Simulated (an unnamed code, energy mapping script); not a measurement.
# Spin model of CrN in the zinc-blende structure from collinear orders, part 2 of 4

How strongly do the moments of CrN in the zinc-blende structure couple under PBE+U (3.85 eV)? The plan is to run several orders and fit a Heisenberg model.

PBE with U = 3.85 eV on Cr d, ortho-atomic projectors; plane waves, U on orthogonalised atomic orbitals unless named otherwise, collinear spin, no spin–orbit coupling.

So far: The starting structure; Which atoms carry moments; One set of occupation matrices for all orders.

## 4. Parallel start in cell A (4 atoms)

The parallel order is the zero of energy for this cell and mesh.

input.yaml reads:

```yaml
crystal:
  lattice:
    - [0.0, -2.295917389, -2.295917389]
    - [-2.295917389, 0.0, -2.295917389]
    - [2.295917389, 2.295917389, -4.591834778]
  atoms:
    - { symbol: Cr, position: [0.5, 0.5, 0.5], spin: 3.0 }
    - { symbol: Cr, position: [0.0, 0.0, 0.0], spin: 3.0 }
    - { symbol: "N", position: [0.125, 0.125, 0.625] }
    - { symbol: "N", position: [0.625, 0.625, 0.125] }
magnetization:
  spin_polarized: true
kpoints:
  mp_grid: { grid: [13, 13, 13] }
hamiltonian:
  xc: pbe
  hubbard:
    sites:
      - { species: Cr, l: d, u_eff: 3.85 }
      - { site: 0, l: d, u_eff: 3.85, starting_ns: [{ spin: up, occupation_matrix: cr1_major }, { spin: down, occupation_matrix: cr1_minor }] }
      - { site: 1, l: d, u_eff: 3.85, starting_ns: [{ spin: up, occupation_matrix: cr1_major }, { spin: down, occupation_matrix: cr1_minor }] }
    projectors: ortho-atomic
    occupation_matrices:
      cr1_major:
        matrix:
          - [0.939, 0.0, 0.0, 0.0, 0.0]
          - [0.0, 0.716, 0.0, 0.0, 0.0]
          - [0.0, 0.0, 0.716, 0.0, 0.0]
          - [0.0, 0.0, 0.0, 0.939, 0.0]
          - [0.0, 0.0, 0.0, 0.0, 0.716]
      cr1_minor:
        matrix:
          - [0.068, 0.0, 0.0, 0.0, 0.0]
          - [0.0, 0.145, 0.0, 0.0, 0.0]
          - [0.0, 0.0, 0.145, 0.0, 0.0]
          - [0.0, 0.0, 0.0, 0.068, 0.0]
          - [0.0, 0.0, 0.0, 0.0, 0.145]
scf:
  occupations: { method: fermi_dirac, width: 0.03 }
output:
  eigenvalues: true
  write_density: true
  write_potential: true
  elf: true
  volumetric_format: npy
```

Launch:

```
> dft run input.yaml --threads 4 --pin off --max-ram 8192MiB --backend cpu --events-out ev --progress --plain --runs-dir out
```

Numbers of over 12 decimals in the logs are rounded to 6 here.

The log of the run:

```text
[...]
Crystal: 4 atoms, lattice volume = 48.409 Å³
Basis set: ecut = 420 eV, 935 PW (Γ)
Bands: 27, of which v1, the nominal top of the filled ones, is band 19 counted from 1 (18 counted from 0)
Symmetry: 12 space group operations
[...]
k-points: 231 of 2197 (time reversal used)
[...]
Starting moments: Σ|m| = 6 μB on 2 of 4 sites
[...]
SCF iter   1: F=—  HF=-7520.511049 eV  |F-HF|=—  |Δ(HF+E_count)|=         —  Δρ=8.29e-2 (↑8.29e-2 ↓7.87e-2)  dr2=1.23e1  dr2_m=5.42e-1  M=6.000 μB ∫|m|=6.669 μB  β_m=0.30  ethr=3.10e-3  ⟨swp⟩=3.6  Hψ=42316  notcnv=0
[...]
spin=Collinear: Kerker preconditioning applied to the charge; magnetization (m = ρ↑ − ρ↓) channel mixes plain (no charge-response kernel on spin).
SCF iter   2: F=—  HF=-7518.961589 eV  |F-HF|=—  |Δ(HF+E_count)|=    1.55e0  Δρ=4.35e-2 (↑2.25e-2 ↓4.35e-2)  dr2=1.28e0  dr2_m=2.79e-1  M=6.000 μB ∫|m|=7.171 μB  β_m=1.00  ethr=3.10e-3  ⟨swp⟩=2.4  Hψ=25606  notcnv=0  defer=579
[...]
SCF iter  13: F=—  HF=-7519.283460 eV  |F-HF|=—  |Δ(HF+E_count)|=   4.30e-4  Δρ=4.16e-4 (↑4.16e-4 ↓7.66e-5)  dr2=1.19e-4  dr2_m=1.35e-5  M=6.000 μB ∫|m|=7.902 μB  β_m=0.30  ethr=1.63e-8  ⟨swp⟩=2.5  Hψ=20265  notcnv=0  defer=606
[...]
spin-set hold released at iteration 13 (settled: charge residual and site-moment steps within their bounds): the magnetisation degrees of freedom join the quasi-Newton model from the next iteration; the mixer history was flushed
SCF iter  14: F=—  HF=-7519.283682 eV  |F-HF|=—  |Δ(HF+E_count)|=   2.22e-4  Δρ=2.25e-4 (↑2.25e-4 ↓7.97e-5)  dr2=2.37e-5  dr2_m=7.47e-6  M=6.000 μB ∫|m|=7.903 μB  β_m=0.59  ethr=1.63e-8  ⟨swp⟩=2.0  Hψ=20714  notcnv=0  defer=606
[...]
SCF iter  17: F=-7519.283933 eV  HF=-7519.283933 eV  |F-HF|=1.37e-8  |Δ(HF+E_count)|=   2.78e-6  Δρ=9.84e-6 (↑8.68e-6 ↓9.84e-6)  dr2=4.31e-8  dr2_m=2.50e-8  M=6.000 μB ∫|m|=7.912 μB  ethr=2.63e-10  ⟨swp⟩=4.3  Hψ=41867  notcnv=0
the search or the solves at the SCF's close seem to have found levels that the self-consistency loop had missed (the run counts 3). By its estimate they hold under 1e-12 electrons; where the run keeps them, the occupations were computed again with them
SCF 1 converged in 17 iterations: F = -7519.283933 eV  dr2 = 4.31e-8
[...]
SCF converged after 17 iterations
Magnetization: 6.0000 μB (22.0000 up, 16.0000 down)
Absolute magnetization: 7.9117 μB (∫|ρ↑−ρ↓|, with the PAW one-centre terms)
[...]
Per-site moments (μB) at R_I (Å): [(2.707175, 0.820183), (2.707175, 0.820183), (-0.444867, 0.820183), (-0.444867, 0.820183)]
Free energy (F): -7519.283933 eV
[...]
Internal energy: -7519.279687 eV  (E = F + TS)
E sigma→0 (E₀):  -7519.281810 eV
Entropy (-TS):   -0.004246 eV (-1.062 meV/atom)
Fermi energy:    11.752102 eV
[...]
--- Specified on-site occupations, and those of the state reported ---
  electrons in the specified blocks: 9.1940 specified, 9.1915 found
  site 0 (l=d) ↑: largest change of an orbital's occupation 0.0008; electrons 4.0260 specified, 4.0245 found; spectral distance 0.0013
[...]
site 1 (l=d) ↓: largest change of an orbital's occupation 0.0004; electrons 0.5710 specified, 0.5712 found; spectral distance 0.0008
[...]
--- Band table (eV; the first three rows and the last of 462) ---
  k-point 0 ↑: bands = [... 15 lower, 6.5195, 8.5195, 8.5195, 9.1238, 9.1238, 10.5024, 13.4175, 13.4175, ... 4 higher]
  k-point 1 ↑: bands = [... 15 lower, 6.5217, 8.5168, 8.5168, 9.0999, 9.0999, 10.5756, 13.4493, 13.4493, ... 4 higher]
  k-point 2 ↑: bands = [... 15 lower, 6.5274, 8.5105, 8.5105, 9.0331, 9.0331, 10.7844, 13.5400, 13.5400, ... 4 higher]
  k-point 230 ↓: bands = [... 15 lower, 8.3585, 13.3386, 13.3979, 14.8842, 15.0024, 15.2838, 15.3917, 16.2778, ... 4 higher]
Occupation matrices written to <dir>
```

The job ended after 32 s (4 threads of Arm Neoverse V1, shared host; peak memory 0.86 GiB; 2 min of CPU time).

Spin moment in the sphere by atom:

```csv
atom,spin moment in the sphere (μB)
Cr1,2.71
Cr2,2.71
N3,-0.44
N4,-0.44
```

The run ends ferromagnetic.

Spin density in the ac plane at fractional y = 0.000, with atoms of Cr within 0.2 Å of it.

Values in e/Å³, 24 rows by 14 columns, each cell a mean:
```
 3.8  3.2  1.7  0.7  0.2  0.1  0.0  0.0  0.0  0.1  0.2  0.5  1.2  2.6
 1.9  1.8  1.2  0.6  0.2  0.1  0.0  0.0  0.0  0.0  0.1  0.3  0.6  1.3
 0.7  0.7  0.6  0.4  0.2  0.1  0.0  0.0  0.0  0.0  0.1  0.1  0.3  0.5
 0.2  0.2  0.2  0.2  0.1  0.1  0.0  0.0  0.0  0.0  0.0  0.1  0.1  0.2
 0.0  0.0  0.0  0.0  0.0  0.0  0.0  0.0  0.0  0.0  0.0  0.0  0.0  0.0
-0.1 -0.1 -0.1 -0.1  0.0  0.0  0.0  0.0  0.0  0.0  0.0  0.0  0.0  0.0
-0.1 -0.2 -0.2 -0.2 -0.1 -0.1  0.0  0.0  0.0  0.0  0.0  0.0  0.0 -0.1
-0.2 -0.3 -0.4 -0.3 -0.2 -0.1  0.0  0.0  0.0  0.0  0.0  0.0  0.0 -0.1
-0.1 -0.3 -0.4 -0.4 -0.3 -0.1 -0.1  0.0  0.0  0.0  0.0  0.0  0.0  0.0
-0.1 -0.2 -0.3 -0.3 -0.2 -0.1 -0.1  0.0  0.0  0.0  0.0  0.0  0.0  0.0
 0.0 -0.1 -0.1 -0.2 -0.1 -0.1  0.0  0.0  0.0  0.0  0.0  0.0  0.0  0.0
 0.0  0.0  0.0 -0.1 -0.1  0.0  0.0  0.0  0.0  0.0  0.0  0.0  0.0  0.0
 0.0  0.0  0.0  0.0  0.0  0.0  0.0  0.0  0.0  0.0  0.0  0.0  0.0  0.0
 0.0  0.0  0.0  0.0  0.0  0.0  0.0  0.0  0.0  0.0  0.0  0.0  0.0  0.0
 0.0  0.0  0.0  0.0  0.0  0.0  0.0  0.0  0.0  0.0  0.0  0.0  0.0  0.0
 0.0  0.0  0.0  0.0  0.0  0.0  0.0  0.0  0.0  0.0  0.0  0.0  0.0  0.0
 0.0  0.0  0.0  0.0  0.0  0.0  0.0  0.0  0.0  0.0  0.0  0.0  0.0  0.0
 0.0  0.0  0.0  0.0  0.0  0.0  0.0  0.0  0.0  0.0  0.0  0.0  0.1  0.0
 0.1  0.1  0.0  0.0  0.0  0.0  0.0  0.0  0.0  0.0  0.1  0.1  0.1  0.1
 0.2  0.1  0.1  0.0  0.0  0.0  0.0  0.0  0.0  0.1  0.1  0.2  0.2  0.2
 0.5  0.4  0.2  0.1  0.0  0.0  0.0  0.0  0.0  0.1  0.2  0.3  0.5  0.6
 1.5  1.0  0.5  0.2  0.1  0.0  0.0  0.0  0.0  0.1  0.3  0.7  1.2  1.6
 3.4  2.2  1.0  0.4  0.1  0.0  0.0  0.0  0.0  0.1  0.3  0.8  1.9  3.1
 4.9  3.4  1.6  0.5  0.2  0.1  0.0  0.0  0.0  0.1  0.2  0.7  1.9  3.8
```
Columns run along a (3.2 Å), rows up along c (5.6 Å). Atoms in or near the plane, at fractional coordinates: Cr at (0.00, 0.00).

ELF in the ac plane at fractional y = 0.000, with atoms of Cr within 0.2 Å of it. It is the smooth field of the valence electrons, not physical close to the nuclei.

Ten even steps from '_' (0.05) to '@' (0.95):
```
@@@@@@##==..__::----::..__::++%%@@
%%%%%%##==..__....::::..__..--**%%
******++--..______....______..--++
::--::::..____________________..::
..............______________......
====++====--::..__________..::----
##%%%%%%##**++--..________..--++**
%%%%%%%%%%%%##++--..______..--++##
%%%%######%%%%**==::______..--**##
%%##**++**##%%##++--..____..--**##
%%%%##++**##%%##**--..______::++##
%%%%%%####%%%%%%**==..______..==**
##%%%%%%%%%%%%##**==::______..--++
++####%%%%%%%%##**==::..______..--
--++****####****==--::..______..::
::::--==========--::....______....
......::::::::::........________..
__________________________________
____________________________..____
__________________________________
__________________________________
________............______________
______....::----::::..____________
______..::--======--::..______....
--::..__..--==++++==::..__..::----
**++--....::==++++++--....::++**##
%%%%**--....--++++++--....--**%%@@
@@@@%%++....::==++++--....--##@@@@
@@@@@@**--__..--====--..__--**%%@@
```
Columns run along a (3.2 Å), rows up along c (5.6 Å). Atoms in or near the plane, at fractional coordinates: Cr at (0.00, 0.00).

## 5. Compensated +− start in cell A (4 atoms)

This order reverses 6 of the 12 neighbours at 3.25 Å, 6 of the 6 neighbours at 4.59 Å and 12 of the 24 neighbours at 5.62 Å, counted for an average magnetic atom.

Changes to input.yaml since step 4:

```diff
@@ -7,3 +7,3 @@
     - { symbol: Cr, position: [0.5, 0.5, 0.5], spin: 3.0 }
-    - { symbol: Cr, position: [0.0, 0.0, 0.0], spin: 3.0 }
+    - { symbol: Cr, position: [0.0, 0.0, 0.0], spin: -3.0 }
     - { symbol: "N", position: [0.125, 0.125, 0.625] }
@@ -20,3 +20,3 @@
       - { site: 0, l: d, u_eff: 3.85, starting_ns: [{ spin: up, occupation_matrix: cr1_major }, { spin: down, occupation_matrix: cr1_minor }] }
-      - { site: 1, l: d, u_eff: 3.85, starting_ns: [{ spin: up, occupation_matrix: cr1_major }, { spin: down, occupation_matrix: cr1_minor }] }
+      - { site: 1, l: d, u_eff: 3.85, starting_ns: [{ spin: up, occupation_matrix: cr1_minor }, { spin: down, occupation_matrix: cr1_major }] }
     projectors: ortho-atomic
```

The log of the run:

```text
[...]
Crystal: 4 atoms, lattice volume = 48.409 Å³
Basis set: ecut = 420 eV, 935 PW (Γ)
Bands: 27, of which v1, the nominal top of the filled ones, is band 19 counted from 1 (18 counted from 0)
Symmetry: 6 space group operations
[...]
k-points: 231 of 2197 (time reversal used)
[...]
Starting moments: Σ|m| = 6 μB on 2 of 4 sites
Starting magnetic order: antiferromagnet; a translation exchanges its spin sublattices: spin-degenerate at every k-point
[...]
SCF iter   1: F=—  HF=-7520.093158 eV  |F-HF|=—  |Δ(HF+E_count)|=         —  Δρ=8.67e-2 (↑8.67e-2 ↓8.67e-2)  dr2=1.31e1  dr2_m=7.70e-1  M=0.000 μB ∫|m|=6.066 μB  β_m=0.30  ethr=3.10e-3  ⟨swp⟩=3.4  Hψ=21404  notcnv=0
[...]
SCF iter  15: F=—  HF=-7518.717676 eV  |F-HF|=—  |Δ(HF+E_count)|=   2.12e-4  Δρ=6.34e-4 (↑6.34e-4 ↓6.34e-4)  dr2=5.44e-6  dr2_m=1.77e-4  M=0.000 μB ∫|m|=6.845 μB  β_m=0.30  ethr=2.63e-10  ⟨swp⟩=8.0  Hψ=22276  notcnv=0
[...]
spin-set hold released at iteration 15 (site moments' squared step at or under half its running peak, from the soft ceiling on): the magnetisation degrees of freedom join the quasi-Newton model from the next iteration; the mixer history was flushed
SCF iter  16: F=—  HF=-7518.717824 eV  |F-HF|=—  |Δ(HF+E_count)|=   1.49e-4  Δρ=5.78e-4 (↑5.78e-4 ↓5.78e-4)  dr2=8.59e-6  dr2_m=1.46e-4  M=0.000 μB ∫|m|=6.840 μB  β_m=0.33  ethr=8.94e-10  ⟨swp⟩=2.5  Hψ=10810  notcnv=0
[...]
SCF iter  21: F=-7518.718206 eV  HF=-7518.718206 eV  |F-HF|=2.54e-9  |Δ(HF+E_count)|=   3.96e-8  Δρ=2.30e-6 (↑2.30e-6 ↓2.30e-6)  dr2=7.04e-9  dr2_m=5.07e-10  M=0.000 μB ∫|m|=6.807 μB  ethr=1.67e-10  ⟨swp⟩=1.0  Hψ=15438  notcnv=0
SCF 1 converged in 21 iterations: F = -7518.718206 eV  dr2 = 7.04e-9
[...]
SCF converged after 21 iterations
an eigenvalue changed by more than its tolerance at an iteration that met the thresholds in force, so the SCF went on 1 time: the last check found none over its tolerance
Magnetization: 0.0000 μB (19.0000 up, 19.0000 down)
Absolute magnetization: 6.8077 μB (∫|ρ↑−ρ↓|, with the PAW one-centre terms)
[...]
Per-site moments (μB) at R_I (Å): [(2.461935, 0.820183), (-2.461935, 0.820183), (-0.278156, 0.820183), (0.278156, 0.820183)]
Free energy (F): -7518.718206 eV
[...]
Internal energy: -7518.711632 eV  (E = F + TS)
E sigma→0 (E₀):  -7518.714919 eV
Entropy (-TS):   -0.006574 eV (-1.644 meV/atom)
Fermi energy:    11.377394 eV
[...]
--- Specified on-site occupations, and those of the state reported ---
  electrons in the specified blocks: 9.1940 specified, 9.2191 found
[...]
--- Band table (eV; the first three rows and the last of 462) ---
  k-point 0 ↑: bands = [... 15 lower, 7.3568, 9.0515, 9.0515, 12.0842, 13.7362, 13.7362, 13.8677, 15.1626, ... 4 higher]
  k-point 1 ↑: bands = [... 15 lower, 7.3645, 9.0371, 9.0371, 12.1150, 13.7270, 13.7270, 13.9356, 15.1808, ... 4 higher]
  k-point 2 ↑: bands = [... 15 lower, 7.3871, 8.9972, 8.9972, 12.2066, 13.7030, 13.7030, 14.1281, 15.2312, ... 4 higher]
  k-point 230 ↓: bands = [... 15 lower, 7.9575, 9.0178, 9.8800, 10.6111, 11.0825, 11.7574, 13.4589, 14.6388, ... 4 higher]
Occupation matrices written to <dir>
```

Elapsed: 21 s, on 4 threads; peak memory 0.8 GiB.

Spin moment in the sphere by atom:

```csv
atom,spin moment in the sphere (μB)
Cr1,2.46
Cr2,-2.46
N3,-0.28
N4,0.28
```

The run ends antiferromagnetic, 283.44 meV a magnetic atom above the parallel order of its cell, a difference that unlike orbital or electronic states can set, not exchange alone (energies taken at zero occupation width, not the printed F).

Spin density in the ac plane at fractional y = 0.000, with atoms of Cr within 0.2 Å of it.

Values in e/Å³, 24 rows by 14 columns, each cell a mean:
```
-3.5 -2.9 -1.6 -0.6 -0.2 -0.1  0.0  0.0  0.0  0.0 -0.1 -0.4 -1.2 -2.4
-1.7 -1.6 -1.2 -0.6 -0.2 -0.1  0.0  0.0  0.0  0.0 -0.1 -0.2 -0.6 -1.2
-0.6 -0.6 -0.5 -0.3 -0.2 -0.1  0.0  0.0  0.0  0.0 -0.1 -0.1 -0.3 -0.5
-0.2 -0.1 -0.1 -0.1 -0.1  0.0  0.0  0.0  0.0  0.0  0.0 -0.1 -0.1 -0.1
 0.0  0.0  0.0  0.0  0.0  0.0  0.0  0.0  0.0  0.0  0.0  0.0  0.0  0.0
 0.0  0.0  0.0  0.0  0.0  0.0  0.0  0.0  0.0  0.0  0.0  0.0  0.0  0.0
 0.0  0.0  0.0  0.0  0.0  0.0  0.0  0.0  0.0  0.0  0.0  0.0  0.0  0.0
-0.1 -0.1 -0.1 -0.2 -0.1 -0.1  0.0  0.0  0.0  0.0  0.0  0.0  0.0  0.0
-0.1 -0.2 -0.3 -0.3 -0.2 -0.1  0.0  0.0  0.0  0.0  0.0  0.0  0.0  0.0
-0.1 -0.2 -0.3 -0.3 -0.2 -0.1 -0.1  0.0  0.0  0.0  0.0  0.0  0.0  0.0
 0.0 -0.1 -0.1 -0.1 -0.1 -0.1  0.0  0.0  0.0  0.0  0.0  0.0  0.0  0.0
 0.0  0.0  0.0  0.0  0.0  0.0  0.0  0.0  0.0  0.0  0.0  0.0  0.0  0.0
 0.0  0.0  0.0  0.0  0.0  0.0  0.0  0.0  0.0  0.0  0.0  0.0  0.0  0.0
 0.0  0.0  0.0  0.0  0.0  0.0  0.0  0.0  0.0  0.0  0.0  0.0  0.0  0.0
 0.0  0.0  0.0  0.0  0.0  0.0  0.0  0.0  0.0  0.0  0.0  0.0  0.0  0.0
 0.0  0.0  0.0  0.0  0.0  0.0  0.0  0.0  0.0  0.0  0.0  0.0  0.0  0.0
 0.0  0.0  0.0  0.0  0.0  0.0  0.0  0.0  0.0  0.0  0.0  0.0  0.0  0.0
 0.0  0.0  0.0  0.0  0.0  0.0  0.0  0.0  0.0  0.0  0.0  0.0  0.0  0.0
-0.1  0.0  0.0  0.0  0.0  0.0  0.0  0.0  0.0  0.0 -0.1 -0.1 -0.1 -0.1
-0.2 -0.1 -0.1  0.0  0.0  0.0  0.0  0.0  0.0 -0.1 -0.1 -0.1 -0.2 -0.2
-0.5 -0.4 -0.2 -0.1  0.0  0.0  0.0  0.0  0.0 -0.1 -0.2 -0.3 -0.4 -0.5
-1.4 -1.0 -0.5 -0.2 -0.1  0.0  0.0  0.0  0.0 -0.1 -0.3 -0.6 -1.1 -1.4
-3.1 -2.0 -0.9 -0.3 -0.1  0.0  0.0  0.0  0.0 -0.1 -0.3 -0.8 -1.7 -2.8
-4.4 -3.1 -1.4 -0.5 -0.1  0.0  0.0  0.0  0.0 -0.1 -0.2 -0.6 -1.7 -3.5
```
Columns run along a (3.2 Å), rows up along c (5.6 Å). Atoms in or near the plane, at fractional coordinates: Cr at (0.00, 0.00).

ELF in the ac plane at fractional y = 0.000, with atoms of Cr within 0.2 Å of it. It is the smooth field of the valence electrons, not physical close to the nuclei.

Values, 24 rows by 14 columns, each cell a mean:
```
0.91 0.89 0.78 0.51 0.18 0.15 0.27 0.35 0.31 0.18 0.14 0.37 0.69 0.86
0.77 0.77 0.69 0.48 0.20 0.11 0.17 0.22 0.22 0.15 0.12 0.23 0.49 0.69
0.45 0.45 0.41 0.30 0.15 0.10 0.11 0.13 0.14 0.12 0.10 0.13 0.23 0.37
0.20 0.21 0.20 0.17 0.14 0.12 0.10 0.09 0.08 0.09 0.10 0.12 0.15 0.18
0.43 0.46 0.45 0.41 0.34 0.23 0.15 0.09 0.06 0.07 0.10 0.17 0.26 0.35
0.76 0.81 0.81 0.77 0.67 0.49 0.30 0.15 0.08 0.07 0.12 0.24 0.43 0.62
0.79 0.80 0.79 0.79 0.78 0.67 0.47 0.25 0.11 0.07 0.12 0.27 0.50 0.70
0.78 0.73 0.66 0.68 0.77 0.75 0.61 0.36 0.16 0.08 0.11 0.25 0.50 0.71
0.79 0.74 0.62 0.62 0.74 0.78 0.69 0.46 0.22 0.10 0.10 0.21 0.45 0.69
0.78 0.79 0.75 0.72 0.78 0.80 0.73 0.53 0.27 0.12 0.10 0.17 0.36 0.61
0.69 0.78 0.81 0.81 0.81 0.79 0.71 0.53 0.30 0.15 0.11 0.14 0.26 0.47
0.52 0.65 0.72 0.75 0.75 0.71 0.62 0.47 0.29 0.17 0.12 0.13 0.19 0.32
0.33 0.43 0.50 0.54 0.55 0.52 0.45 0.35 0.25 0.18 0.14 0.13 0.16 0.22
0.20 0.24 0.27 0.29 0.30 0.29 0.26 0.23 0.19 0.17 0.16 0.15 0.16 0.18
0.14 0.13 0.13 0.13 0.13 0.13 0.13 0.13 0.14 0.15 0.17 0.18 0.17 0.16
0.13 0.11 0.09 0.08 0.08 0.08 0.08 0.09 0.10 0.13 0.17 0.19 0.19 0.17
0.14 0.11 0.10 0.09 0.09 0.09 0.09 0.09 0.10 0.12 0.15 0.17 0.18 0.17
0.13 0.12 0.13 0.14 0.15 0.16 0.15 0.14 0.13 0.13 0.13 0.13 0.13 0.13
0.10 0.12 0.14 0.19 0.24 0.28 0.28 0.24 0.18 0.14 0.12 0.10 0.09 0.09
0.15 0.13 0.14 0.21 0.32 0.41 0.43 0.37 0.27 0.16 0.12 0.13 0.15 0.16
0.43 0.32 0.19 0.18 0.33 0.48 0.52 0.48 0.35 0.18 0.17 0.30 0.42 0.46
0.74 0.62 0.38 0.19 0.26 0.47 0.56 0.54 0.40 0.19 0.23 0.48 0.69 0.76
0.90 0.82 0.60 0.28 0.18 0.37 0.53 0.54 0.41 0.19 0.23 0.54 0.80 0.89
0.94 0.90 0.74 0.40 0.15 0.24 0.42 0.48 0.39 0.19 0.19 0.49 0.79 0.92
```
Columns run along a (3.2 Å), rows up along c (5.6 Å). Atoms in or near the plane, at fractional coordinates: Cr at (0.00, 0.00).

(Part 2 of 4 ends here.)

[Logs and program files are shortened in this print: banners, set-up blocks, solver, clock and traceback lines can be left out without a mark of their own.]

[Logs are printed without paths, hosts, clocks, repeated set-up lines and the standing remarks that a program may print on its own settings, such as how far it seeks lower states.]

[Hosts, paths, dates, database ids (printed as entryN), source tags and the programs' standing remarks are cut or masked in the printed files.]

[Where a cell is said to come from a database of computed structures, the database is the Materials Project.]
